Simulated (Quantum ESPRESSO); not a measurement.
## Strain and the band edges of NaMgBr3 (invented, perovskite type)

Wanted: volume and shear deformation potentials of NaMgBr3 (invented, perovskite type), with elastic constants from the same runs. The cell was relaxed beforehand at this level; its volume lies 2.7 % under that of the starting entry.

Method: DFT PBE, scalar-relativistic, plane waves, GBRV ultrasoft pseudopotentials, in Quantum ESPRESSO 7.5.

**1. Set-up**

Symmetry: Pm-3m, No. 221, cubic system. The conventional cell has a = 5.311 Å, b = 5.311 Å, c = 5.311 Å, α = 90.00°, β = 90.00°, γ = 90.00°. Na has 12 Br at 3.76 Å nearest. Mg has 6 Br at 2.66 Å nearest. Nearest to Br lie 2 Mg at 2.66 Å and 4 Na at 3.76 Å. Farther neighbours and most contacts between anions are not listed.

**2. Ground state**

The self-consistent density of the unstrained cell, on which its band runs build.

Input file scf.in:

```
&control
   calculation = 'scf'
   prefix = 'x'
   outdir = './tmp'
   pseudo_dir = './pseudo'
   tprnfor = .true.
   tstress = .true.
/
&system
   ibrav = 0
   nat = 5
   ntyp = 3
   ecutwfc = 45.0
   ecutrho = 270.0
   occupations = 'fixed'
   nbnd = 22
/
&electrons
   conv_thr = 1.0d-12
   mixing_beta = 0.7
   electron_maxstep = 100
/
ATOMIC_SPECIES
 Na     22.9898  Na.upf
 Mg     24.3050  Mg.upf
 Br     79.9040  Br.upf
CELL_PARAMETERS angstrom
     5.311130899    0.000000000    0.000000000
     0.000000000    5.311130899    0.000000000
     0.000000000    0.000000000    5.311130899
ATOMIC_POSITIONS crystal
 Na     0.000000000   0.000000000   0.000000000
 Mg     0.500000000   0.500000000   0.500000000
 Br     0.500000000   0.500000000   0.000000000
 Br     0.500000000   0.000000000   0.500000000
 Br     0.000000000   0.500000000   0.500000000
K_POINTS automatic
 4 4 4 0 0 0
```

Command:

```
$ OMP_NUM_THREADS=1 mpirun -n 4 pw.x -nk 4 -in scf.in > scf.out
```

Output:

```text
Program PWSCF v.7.5

     This program is part of the open-source Quantum ESPRESSO suite
     for quantum simulation of materials; please cite
         "P. Giannozzi et al., J. Phys.:Condens. Matter 21 395502 (2009);
         "P. Giannozzi et al., J. Phys.:Condens. Matter 29 465901 (2017);
         "P. Giannozzi et al., J. Chem. Phys. 152 154105 (2020);
     in publications or presentations arising from this work. More details at

     Message from routine setup:
[...]
Total force =     0.000000     Total SCF correction =     0.000000

     Computing stress (Cartesian axis) and pressure

          total   stress  (Ry/bohr**3)                   (kbar)     P=        0.01
[...]
0.00000000   0.00000007   0.00000000            0.00        0.01        0.00
   0.00000000   0.00000000   0.00000007            0.00        0.00        0.01

     Writing all to output data dir ./tmp/x.save/ :
     XML data file, charge density, pseudopotentials, collected wavefunctions

   JOB DONE.
[key lines of the parts left out:]
!    total energy              =    -361.71486477 Ry
convergence has been achieved in  11 iterations
```

Elapsed: 12 s, on 4 MPI ranks of Intel Xeon Platinum 8488C (Sapphire Rapids), shared host; peak memory 0.19 GiB; 49 s of CPU time.

A gap read on the k-mesh alone can miss the band edges.

Numbers from this step:

| Quantity | Value |
| --- | --- |
| free energy | -4921.3814 eV |
| energy per atom | -984.2763 eV |
| volume per atom | 29.96 Å³ |
| pressure | 0.001 GPa |
| gap on the ground-state mesh | 2.744 eV |

At this level the gap is 2.74 eV on the k-mesh of the self-consistent run, which can miss the band edges.

**3. Effective masses**

The curvature is taken from levels at small steps around each extremum, in 13 directions and at two step lengths.

Input file bands.in:

```
&control
  verbosity = 'high'
   calculation = 'bands'
   prefix = 'x'
   outdir = './tmp'
   pseudo_dir = './pseudo'
/
&system
  nbnd = 31
   ibrav = 0
   nat = 5
   ntyp = 3
   ecutwfc = 45.0
   ecutrho = 270.0
   occupations = 'fixed'
/
&electrons
  diago_full_acc = .true.
  diago_thr_init = 1.0d-9
   conv_thr = 1.0d-12
   mixing_beta = 0.7
   electron_maxstep = 100
/
ATOMIC_SPECIES
 Na     22.9898  Na.upf
 Mg     24.3050  Mg.upf
 Br     79.9040  Br.upf
CELL_PARAMETERS angstrom
     5.311130899    0.000000000    0.000000000
     0.000000000    5.311130899    0.000000000
     0.000000000    0.000000000    5.311130899
ATOMIC_POSITIONS crystal
 Na     0.000000000   0.000000000   0.000000000
 Mg     0.500000000   0.500000000   0.500000000
 Br     0.500000000   0.500000000   0.000000000
 Br     0.500000000   0.000000000   0.500000000
 Br     0.000000000   0.500000000   0.500000000
K_POINTS crystal
 159
   0.000000000  0.000000000  0.000000000 1
   0.006762342  0.000000000  0.000000000 1
   0.000000000  0.006762342  0.000000000 1
   0.000000000  0.000000000  0.006762342 1
   0.004781698  0.004781698  0.000000000 1
   0.004781698 -0.004781698  0.000000000 1
   0.004781698  0.000000000  0.004781698 1
   0.004781698  0.000000000 -0.004781698 1
      [... 151 more points cut here ...]
```

Command:

```
$ OMP_NUM_THREADS=1 mpirun -n 4 pw.x -nk 4 -in bands.in > bands.out
```

Output:

```text
[banner, memory and clock lines left out]
Program PWSCF v.7.5

     Atomic positions and unit cell read from directory:
     ./tmp/x.save/

     Message from routine setup:
     using ibrav=0 with symmetry is DISCOURAGED, use correct ibrav instead

     G-vector sticks info

     bravais-lattice index     =            0
     lattice parameter (alat)  =      10.0366  a.u.
     unit-cell volume          =    1011.0150 (a.u.)^3
     number of atoms/cell      =            5
     number of atomic types    =            3
     number of electrons       =        40.00
[...]
8.9202   8.9253   8.9260  11.3741  11.3742  11.3742  13.5017

          k = 0.0000 0.0000 0.0068 (  5137 PWs)   bands (ev):

[...]
8.9202   8.9253   8.9260  11.3741  11.3742  11.3742  13.5017

     [... levels at further points cut ...]
          k = 0.0146-0.0146-0.0146 (  5155 PWs)   bands (ev):

[...]
-11.9327 -11.1802 -11.1802  -1.2317  -1.2253  -1.2253   1.0734   1.0734
     1.0779   1.3323   1.3428   1.3428   4.6292   5.0870   8.9219   8.9253
     8.9253   8.9295   8.9295  11.3541  11.3763  11.3763  13.4966

     XML data file, pseudopotentials, collected wavefunctions
```

Elapsed: 68 s, on 4 MPI ranks; peak memory 0.13 GiB; 4.5 min of CPU time.

Numbers from this step:

- gap: 2.744 eV
- least direct gap at the extrema: 3.272 eV

Principal masses from central differences at 0.008 and 0.03 1/Å; none where several bands meet, where no mass tensor could be fitted or where the gap at the point is too small for a parabola; 0.04 and 0.08 1/Å away from Γ, extrapolated to zero step, since the plane-wave count jumps with k. Band extrema:

```tsv
band	point	k1	k2	k3	valleys in the zone	degeneracy	E - E_VBM (eV)	direct gap there (eV)	m1 (m_e)	m2 (m_e)	m3 (m_e)	DOS mass of one valley (m_e)	conductivity mass (m_e)	non-parabolicity (1/eV)
conduction	Γ	0	0	0	1	1	2.744	3.272	0.264	0.264	0.264	0.264	0.264	-
valence	R	0.5	0.5	0.5	1	3	0	3.886	-	-	-	-	-	-
valence	Γ	0	0	0	1	3	-0.5283	3.272	-	-	-	-	-	-
```

The refined gap is 2.744 eV, within a few meV of the value on the ground-state mesh. The valence top is threefold here, which spin–orbit coupling would split.

**4. Ground state of the strained cell: uniform, +1 %**

Uniform scaling of the cell gives the volume potentials and the stiffness against it.

The cell differs from the one that the last finished run ended in (a 5.311 → 5.364 Å, b 5.311 → 5.364 Å, c 5.311 → 5.364 Å).

scf.in: that of step 2 with these lines changed.

```diff
@@ -18,3 +18,3 @@
 &electrons
-   conv_thr = 1.0d-12
+   conv_thr = 1.0d-10
    mixing_beta = 0.7
@@ -27,5 +27,5 @@
 CELL_PARAMETERS angstrom
-     5.311130899    0.000000000    0.000000000
-     0.000000000    5.311130899    0.000000000
-     0.000000000    0.000000000    5.311130899
+     5.364242208    0.000000000    0.000000000
+     0.000000000    5.364242208    0.000000000
+     0.000000000    0.000000000    5.364242208
 ATOMIC_POSITIONS crystal
```

Command:

```
$ OMP_NUM_THREADS=1 mpirun -n 4 pw.x -nk 4 -in scf.in > scf.out
```

Output:

```text
[banner, memory and clock lines left out]
Program PWSCF v.7.5

     Message from routine setup:
     using ibrav=0 with symmetry is DISCOURAGED, use correct ibrav instead

     G-vector sticks info

     bravais-lattice index     =            0
     lattice parameter (alat)  =      10.1369  a.u.
     unit-cell volume          =    1041.6498 (a.u.)^3
     number of atoms/cell      =            5
     number of atomic types    =            3
     number of electrons       =        40.00
[...]
atom    5 type  3   force =     0.00000000    0.00000000    0.00000000

     Total force =     0.000000     Total SCF correction =     0.000000

     Computing stress (Cartesian axis) and pressure

          total   stress  (Ry/bohr**3)                   (kbar)     P=       -7.21
[...]
0.00000000  -0.00004904   0.00000000            0.00       -7.21        0.00
   0.00000000   0.00000000  -0.00004904            0.00        0.00       -7.21

     XML data file, charge density, pseudopotentials, collected wavefunctions
[key lines of the parts left out:]
!    total energy              =    -361.71415939 Ry
convergence has been achieved in   9 iterations
```

Wall time 12 s (4 MPI ranks); peak memory 0.19 GiB.

The run ends at a pressure of -0.72 GPa.

**5. Strained cell: uniform, +1 %**

The levels at the band extrema in this cell.

Input file bands.in:

```
&control
  verbosity = 'high'
   calculation = 'bands'
   prefix = 'x'
   outdir = './tmp'
   pseudo_dir = './pseudo'
/
&system
  nbnd = 29
   ibrav = 0
   nat = 5
   ntyp = 3
   ecutwfc = 45.0
   ecutrho = 270.0
   occupations = 'fixed'
/
&electrons
  diago_full_acc = .true.
  diago_thr_init = 1.0d-9
   conv_thr = 1.0d-10
   mixing_beta = 0.7
   electron_maxstep = 100
/
ATOMIC_SPECIES
 Na     22.9898  Na.upf
 Mg     24.3050  Mg.upf
 Br     79.9040  Br.upf
CELL_PARAMETERS angstrom
     5.364242208    0.000000000    0.000000000
     0.000000000    5.364242208    0.000000000
     0.000000000    0.000000000    5.364242208
ATOMIC_POSITIONS crystal
 Na     0.000000000   0.000000000   0.000000000
 Mg     0.500000000   0.500000000   0.500000000
 Br     0.500000000   0.500000000   0.000000000
 Br     0.500000000   0.000000000   0.500000000
 Br     0.000000000   0.500000000   0.500000000
K_POINTS crystal
 2
   0.000000000  0.000000000  0.000000000 1
   0.500000000  0.500000000  0.500000000 1
```

Command:

```
$ OMP_NUM_THREADS=1 mpirun -n 4 pw.x -nk 4 -in bands.in > bands.out
```

Output:

```text
[banner, memory and clock lines left out]
Program PWSCF v.7.5

     Atomic positions and unit cell read from directory:
     ./tmp/x.save/

     Message from routine setup:
     using ibrav=0 with symmetry is DISCOURAGED, use correct ibrav instead

     Message from routine divide_et_impera:
     suboptimal parallelization: some nodes have no k-points

     G-vector sticks info

     bravais-lattice index     =            0
     lattice parameter (alat)  =      10.1369  a.u.
     unit-cell volume          =    1041.6498 (a.u.)^3
     number of atoms/cell      =            5
[...]
-73.4839 -50.0219 -40.2457 -40.2457 -40.2457 -21.9207 -21.9207 -21.9207
   -12.0733 -11.3764 -11.3764  -1.3568  -1.3568  -1.3568   0.8715   0.8715
     0.8715   1.1161   1.1161   1.1161   4.2542   4.8531   8.7029   8.7029
     8.7168   8.7168   8.7168  11.0059  11.0059

          k = 0.5000 0.5000 0.5000 (  5400 PWs)   bands (ev):

   -73.4839 -50.0219 -40.2458 -40.2458 -40.2458 -21.9209 -21.9209 -21.9209
   -11.5862 -11.5862 -11.5862  -3.0108  -0.6434  -0.6434  -0.6434   0.5440
     0.5440   1.6259   1.6259   1.6259   5.5354   7.4260   7.4260   7.4260
    10.2992  10.2992  10.2992  10.9378  11.3784

     XML data file, pseudopotentials, collected wavefunctions
```

Run time: 3 s. Hardware: 4 MPI ranks; peak memory 0.15 GiB; 11 s of CPU time.

From the highest filled level of the list; bands 1 to 20 are filled. Levels at the listed points:

```tsv
k1	k2	k3	band 18 (eV)	band 19 (eV)	band 20 (eV)	band 21 (eV)	band 22 (eV)	band 23 (eV)
0	0	0	-0.5098	-0.5098	-0.5098	2.628	3.227	7.077
0.5	0.5	0.5	0	0	0	3.909	5.8	5.8
```

**6. Ground state of the strained cell: uniform, -1 %**

The opposite sign, so that central differences cancel the even orders.

The cell differs from the one that the last finished run ended in (a 5.364 → 5.258 Å, b 5.364 → 5.258 Å, c 5.364 → 5.258 Å).

scf.in: that of step 4 with these lines changed.

```diff
@@ -27,5 +27,5 @@
 CELL_PARAMETERS angstrom
-     5.364242208    0.000000000    0.000000000
-     0.000000000    5.364242208    0.000000000
-     0.000000000    0.000000000    5.364242208
+     5.258019590    0.000000000    0.000000000
+     0.000000000    5.258019590    0.000000000
+     0.000000000    0.000000000    5.258019590
 ATOMIC_POSITIONS crystal
```

Command:

```
$ OMP_NUM_THREADS=1 mpirun -n 4 pw.x -nk 4 -in scf.in > scf.out
```

Output:

```text
[banner, memory and clock lines left out]
Program PWSCF v.7.5

     Message from routine setup:
     using ibrav=0 with symmetry is DISCOURAGED, use correct ibrav instead

     G-vector sticks info

     bravais-lattice index     =            0
     lattice parameter (alat)  =       9.9362  a.u.
     unit-cell volume          =     980.9869 (a.u.)^3
     number of atoms/cell      =            5
     number of atomic types    =            3
     number of electrons       =        40.00
[...]
atom    5 type  3   force =     0.00000000    0.00000000    0.00000000

     Total force =     0.000000     Total SCF correction =     0.000000

     Computing stress (Cartesian axis) and pressure

          total   stress  (Ry/bohr**3)                   (kbar)     P=        8.35
[...]
0.00000000   0.00005676   0.00000000            0.00        8.35        0.00
   0.00000000   0.00000000   0.00005676            0.00        0.00        8.35

     XML data file, charge density, pseudopotentials, collected wavefunctions
[key lines of the parts left out:]
!    total energy              =    -361.71396587 Ry
convergence has been achieved in   9 iterations
```

It took 11 s on 4 MPI ranks; peak memory 0.18 GiB.

The run ends at a pressure of 0.83 GPa.

**7. Strained cell: uniform, -1 %**

bands.in: that of step 5 with these lines changed.

```diff
@@ -28,5 +28,5 @@
 CELL_PARAMETERS angstrom
-     5.364242208    0.000000000    0.000000000
-     0.000000000    5.364242208    0.000000000
-     0.000000000    0.000000000    5.364242208
+     5.258019590    0.000000000    0.000000000
+     0.000000000    5.258019590    0.000000000
+     0.000000000    0.000000000    5.258019590
 ATOMIC_POSITIONS crystal
```

Command:

```
$ OMP_NUM_THREADS=1 mpirun -n 4 pw.x -nk 4 -in bands.in > bands.out
```

Output:

```text
[banner, memory and clock lines left out]
Program PWSCF v.7.5

     Atomic positions and unit cell read from directory:
     ./tmp/x.save/

     Message from routine setup:
     using ibrav=0 with symmetry is DISCOURAGED, use correct ibrav instead

     Message from routine divide_et_impera:
     suboptimal parallelization: some nodes have no k-points

     G-vector sticks info

     bravais-lattice index     =            0
     lattice parameter (alat)  =       9.9362  a.u.
     unit-cell volume          =     980.9869 (a.u.)^3
     number of atoms/cell      =            5
[...]
-72.8394 -49.4586 -39.6046 -39.6046 -39.6046 -21.3584 -21.3584 -21.3584
   -11.7893 -10.9737 -10.9737  -1.0947  -1.0947  -1.0947   1.2908   1.2908
     1.2908   1.5824   1.5824   1.5824   4.9911   5.3193   9.1300   9.1300
     9.1300   9.1562   9.1562  11.7572  11.7572

          k = 0.5000 0.5000 0.5000 (  4896 PWs)   bands (ev):

   -72.8394 -49.4586 -39.6046 -39.6046 -39.6046 -21.3586 -21.3586 -21.3586
   -11.2191 -11.2191 -11.2191  -2.8089  -0.3827  -0.3827  -0.3827   0.9883
     0.9883   2.1299   2.1299   2.1299   5.9870   8.0358   8.0358   8.0358
    11.0442  11.0442  11.0442  12.0024  12.0024

     XML data file, pseudopotentials, collected wavefunctions
```

It took 3 s on 4 MPI ranks; peak memory 0.15 GiB; 11 s of CPU time.

From the highest filled level of the list; bands 1 to 20 are filled. Levels at the listed points:

```tsv
k1	k2	k3	band 18 (eV)	band 19 (eV)	band 20 (eV)	band 21 (eV)	band 22 (eV)	band 23 (eV)
0	0	0	-0.5475	-0.5475	-0.5475	2.861	3.189	7
0.5	0.5	0.5	0	0	0	3.857	5.906	5.906
```

**8. Ground state of the strained cell: along z, +1 %**

A stretch along z lowers the symmetry: it can split degenerate edges and shift valleys on the z axis against those on x and y.

The cell differs from the one that the last finished run ended in (a 5.258 → 5.311 Å, b 5.258 → 5.311 Å, c 5.258 → 5.364 Å).

scf.in: that of step 6 with these lines changed.

```diff
@@ -27,5 +27,5 @@
 CELL_PARAMETERS angstrom
-     5.258019590    0.000000000    0.000000000
-     0.000000000    5.258019590    0.000000000
-     0.000000000    0.000000000    5.258019590
+     5.311130899    0.000000000    0.000000000
+     0.000000000    5.311130899    0.000000000
+     0.000000000    0.000000000    5.364242208
 ATOMIC_POSITIONS crystal
```

Command:

```
$ OMP_NUM_THREADS=1 mpirun -n 4 pw.x -nk 4 -in scf.in > scf.out
```

Output:

```text
[banner, memory and clock lines left out]
Program PWSCF v.7.5

     Message from routine setup:
     using ibrav=0 with symmetry is DISCOURAGED, use correct ibrav instead

     G-vector sticks info

     bravais-lattice index     =            0
     lattice parameter (alat)  =      10.0366  a.u.
     unit-cell volume          =    1021.1252 (a.u.)^3
     number of atoms/cell      =            5
     number of atomic types    =            3
     number of electrons       =        40.00
[...]
atom    5 type  3   force =     0.00000000    0.00000000    0.00000000

     Total force =     0.000000     Total SCF correction =     0.000000

     Computing stress (Cartesian axis) and pressure

          total   stress  (Ry/bohr**3)                   (kbar)     P=       -2.47
[...]
0.00000000  -0.00001022   0.00000000            0.00       -1.50        0.00
   0.00000000   0.00000000  -0.00002995            0.00        0.00       -4.41

     XML data file, charge density, pseudopotentials, collected wavefunctions
[key lines of the parts left out:]
!    total energy              =    -361.71473265 Ry
convergence has been achieved in  10 iterations
```

It took 16 s on 4 MPI ranks; peak memory 0.19 GiB.

The run ends at a pressure of -0.25 GPa.

**9. Strained cell: along z, +1 %**

bands.in: that of step 7 with these lines changed.

```diff
@@ -28,5 +28,5 @@
 CELL_PARAMETERS angstrom
-     5.258019590    0.000000000    0.000000000
-     0.000000000    5.258019590    0.000000000
-     0.000000000    0.000000000    5.258019590
+     5.311130899    0.000000000    0.000000000
+     0.000000000    5.311130899    0.000000000
+     0.000000000    0.000000000    5.364242208
 ATOMIC_POSITIONS crystal
```

Command:

```
$ OMP_NUM_THREADS=1 mpirun -n 4 pw.x -nk 4 -in bands.in > bands.out
```

Output:

```text
[banner, memory and clock lines left out]
Program PWSCF v.7.5

     Atomic positions and unit cell read from directory:
     ./tmp/x.save/

     Message from routine setup:
     using ibrav=0 with symmetry is DISCOURAGED, use correct ibrav instead

     Message from routine divide_et_impera:
     suboptimal parallelization: some nodes have no k-points

     G-vector sticks info

     bravais-lattice index     =            0
     lattice parameter (alat)  =      10.0366  a.u.
     unit-cell volume          =    1021.1252 (a.u.)^3
     number of atoms/cell      =            5
[...]
-73.2722 -49.8374 -40.0356 -40.0348 -40.0348 -21.7369 -21.7365 -21.7365
   -11.9815 -11.2519 -11.2399  -1.2785  -1.2785  -1.2601   1.0008   1.0104
     1.0104   1.2635   1.2635   1.2746   4.4949   5.0032   8.8405   8.8405
     8.8442   8.8574   8.8744  11.2134  11.2695

          k = 0.5000 0.5000 0.4950 (  5248 PWs)   bands (ev):

   -73.2722 -49.8374 -40.0357 -40.0349 -40.0349 -21.7370 -21.7366 -21.7366
   -11.4792 -11.4792 -11.4434  -2.9464  -0.5786  -0.5490  -0.5490   0.6849
     0.6907   1.7803   1.7803   1.8053   5.6834   7.5617   7.6558   7.6558
    10.5363  10.5363  10.5519  11.3314  11.5596

     XML data file, pseudopotentials, collected wavefunctions
```

The job ended after 3.1 s (4 MPI ranks; peak memory 0.15 GiB; 11 s of CPU time).

From the highest filled level of the list; bands 1 to 20 are filled. Levels at the listed points:

```tsv
k1	k2	k3	band 18 (eV)	band 19 (eV)	band 20 (eV)	band 21 (eV)	band 22 (eV)	band 23 (eV)
0	0	0	-0.5418	-0.5418	-0.5306	2.69	3.198	7.035
0.5	0.5	0.5	-0.025	-0.025	0	3.878	5.756	5.851
```

[end of part 1 of 2]

[Launcher and loader lines and one remark on files are left out of these logs.]

[Logs are printed without paths, hosts, clocks, repeated set-up lines and the standing remarks that a program may print on its own settings, such as how far it seeks lower states.]

[Hosts, paths, dates, database ids (printed as entryN), source tags and the programs' standing remarks are cut or masked in the printed files.]
